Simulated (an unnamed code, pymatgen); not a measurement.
# What cell gives these lines?

Radiation: Co Kα1 X-rays, λ = 1.78896 Å. One phase. It contains Cd, Ni and N.

Calculated pattern (pymatgen): kinematic powder X-ray diffraction, neutral independent atoms without anomalous dispersion, Lorentz-polarisation factor of an unpolarised beam without monochromator, isotropic B of 0.75 Å² (Cd), 1.25 Å² (Ni) and 1.74 Å² (N). Listed are the 25 strongest lines between 0° and 145°.

| 2θ (°) | d (Å) | I |
| --- | --- | --- |
| 22.472 | 4.5907 | 7.6 |
| 29.654 | 3.4954 | 97.5 |
| 44.179 | 2.3786 | 26.4 |
| 45.566 | 2.3099 | 100.0 |
| 45.871 | 2.2953 | 36.1 |
| 56.493 | 1.8900 | 36.8 |
| 65.098 | 1.6625 | 18.4 |
| 65.579 | 1.6517 | 10.3 |
| 74.383 | 1.4798 | 10.5 |
| 75.622 | 1.4590 | 26.7 |
| 84.025 | 1.3364 | 9.8 |
| 84.684 | 1.3280 | 14.8 |
| 91.541 | 1.2483 | 3.5 |
| 91.978 | 1.2437 | 7.8 |
| 101.293 | 1.1568 | 20.2 |
| 101.516 | 1.1549 | 13.0 |
| 102.410 | 1.1477 | 3.1 |
| 118.349 | 1.0416 | 5.9 |
| 118.847 | 1.0389 | 3.3 |
| 119.347 | 1.0363 | 4.8 |
| 128.807 | 0.9918 | 5.9 |
| 130.511 | 0.9849 | 3.9 |
| 131.518 | 0.9810 | 13.1 |
| 142.357 | 0.9450 | 8.3 |
| 143.444 | 0.9420 | 27.1 |

Find the lattice, the cell and the symmetry.

A cell with tetragonal axes accounts for every line: 1/d² = (h² + k²)/a² + l²/c². Least squares over the listed lines gives 1/a² = 0.069985 and 1/c² = 0.011863 Å⁻².

| 2θ (°) | 1/d² obs | hkl | 1/d² calc |
| --- | --- | --- | --- |
| 22.472 | 0.04745 | 002 | 0.04745 |
| 29.654 | 0.08185 | 101 | 0.08185 |
| 44.179 | 0.17675 | 103 | 0.17675 |
| 45.566 | 0.18742 | 112 | 0.18742 |
| 45.871 | 0.18980 | 004 | 0.18981 |
| 56.493 | 0.27994 | 200 | 0.27994 |
| 65.098 | 0.36179 | 211 | 0.36179 |
| 65.579 | 0.36656 | 105 | 0.36656 |
| 74.383 | 0.45669 | 213 | 0.45669 |
| 75.622 | 0.46975 | 204 | 0.46975 |
| 84.025 | 0.55987 | 220 | 0.55988 |
| 84.684 | 0.56703 | 116 | 0.56703 |
| 91.541 | 0.64173 | 301 | 0.64173 |
| 91.978 | 0.64650 | 215 | 0.64650 |

(The table shows the first 14 lines; the rest index alike.) Cell: a = 3.7800 Å, c = 9.1813 Å; volume 131.2 Å³.

All indices obey h+k+l=2n, so the lattice is body-centred (I). The space group sets no further condition on zones or rows. Absences alone leave I4, I-4, I4/m, I422, I4mm, I-4m2, I-42m and I4/mmm; intensities must choose among them.

The lines alone don't give the cell's content. In the model, 2 formula units of CdNi2N2 fill the cell, 13.1 Å³ a site, density 6.53 g/cm³.

Structure used (CdNi2N2, I4/mmm (no. 139)):

| site | atom | x | y | z |
| --- | --- | --- | --- | --- |
| 2a | Cd | 0 | 0 | 0 |
| 4d | Ni | 1/2 | 0 | 1/4 |
| 4e | N | 0 | 0 | 0.2329 |

The structure is made up (other elements in a known structure type) and was relaxed with DFT (PBEsol) in that symmetry; it need not be stable.

Wall times of the underlying runs (CdNi2N2), all on 4 threads of Arm Neoverse V2, shared host:

| program | run | level | atoms | k-mesh | cutoff | wall time |
| --- | --- | --- | --- | --- | --- | --- |
| pymatgen | X-ray powder pattern | – | – | – | – | 1.1 s |
| unnamed code | cell relaxation | PBEsol, spin-polarised | 5 | 11×11×11 | 420 eV | 2.4 min |

[A formula made up here can match a known compound.]
